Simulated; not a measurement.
## Sr7CdO8 (random rock-salt alloy of CdO and SrO): energy less the lowest against volume, fitted and tested on a withheld row

System: Sr7CdO8 (random rock-salt alloy of CdO and SrO), 28 Sr, 32 O and 4 Cd in the cell. Rock-salt CdO, 2 x 2 x 2 conventional cells, 28 of 32 Cd sites given to Sr at random (x = 0.875), lattice by Vegard's rule (a = 5.102 A); displaced by a Gaussian of 0.02 A. From the study “Random rock-salt alloy of CdO and SrO: a scan of the volume by script”.

Method: Kohn-Sham DFT, PBEsol, PAW set soft_1, plane waves. One k-point samples the zone, so gaps and level spacings can miss the band edges. With the ions carried along unrelaxed the modulus tends to lie above the relaxed one. Local and semilocal functionals put gaps too low.

The atoms were relaxed once at the start and then carried along with the cell. A modulus read from these rows is that of clamped ions, which lies above the relaxed one where the sites aren't fixed by symmetry.

Computed values, one withheld:

| volume (Å³/atom) | energy less the lowest (meV/atom) |
| --- | --- |
| 15.438 | 19.71 |
| 15.936 | 4.33 |
| 16.434 | 0.00 |
| 16.932 | 4.28 |
| 17.43 | 16.44 |
| 17.928 | ? |
| 18.426 | 59.41 |

Choose a law, fit it, and give the withheld energy less the lowest (volume = 17.928 Å³/atom).

**Law.** Energy against volume follows the Birch–Murnaghan form, which is a polynomial in the Eulerian strain: third order, a cubic in t = (V/16.932)^(−2/3) − 1. In symbols, E = c0 + c1 t + c2 t² + c3 t³, with energy less the lowest in meV/atom.

**Fit.** Least squares on 6 rows gives c0 = 4.3175, c1 = -433.918, c2 = 10520.4 and c3 = 1861.05.

| volume (Å³/atom) | t | computed | fit | computed − fit |
| --- | --- | --- | --- | --- |
| 15.438 | 0.063518 | 19.71 | 19.678 | 0.032 |
| 15.936 | 0.041244 | 4.33 | 4.448 | -0.118 |
| 16.434 | 0.020101 | 0.00 | -0.139 | 0.139 |
| 16.932 | 0 | 4.28 | 4.317 | -0.037 |
| 17.43 | -0.019139 | 16.44 | 16.463 | -0.023 |
| 18.426 | -0.054812 | 59.41 | 59.402 | 0.008 |

The slope vanishes at t = 0.02051, so the minimum lies at V = 16.932 × (1 + t)^(−3/2) = 16.42 Å³/atom. There B = V d²E/dV² = (4/9)(1 + t)² (d²E/dt²) / V = 96 GPa.

**Prediction.** At volume = 17.928 Å³/atom, t = -0.037389, so the law predicts 35.151 meV/atom. The computed value is 35.04 meV/atom, 0.111 below the prediction. The row lies between fitted rows, so this is an interpolation. The miss is 1.4 times the rms residual of the fit, 0.078.

Wall times in the study that this comes from, which may hold more runs than are used here (single point, PBEsol, Sr7CdO8, 64 atoms, k-mesh 1×1×1, cutoff 420 eV): 7 runs, 12 to 13 s each, on 4 threads of Arm Neoverse V1, shared host.

[Hosts, paths, dates, database ids (printed as entryN), source tags and the programs' standing remarks are cut or masked in the printed files.]

[Scripts of this kind were picked in part by their result: those with far moves, changed bonds, near-zero gaps or large misses at database cells are mostly left out.]
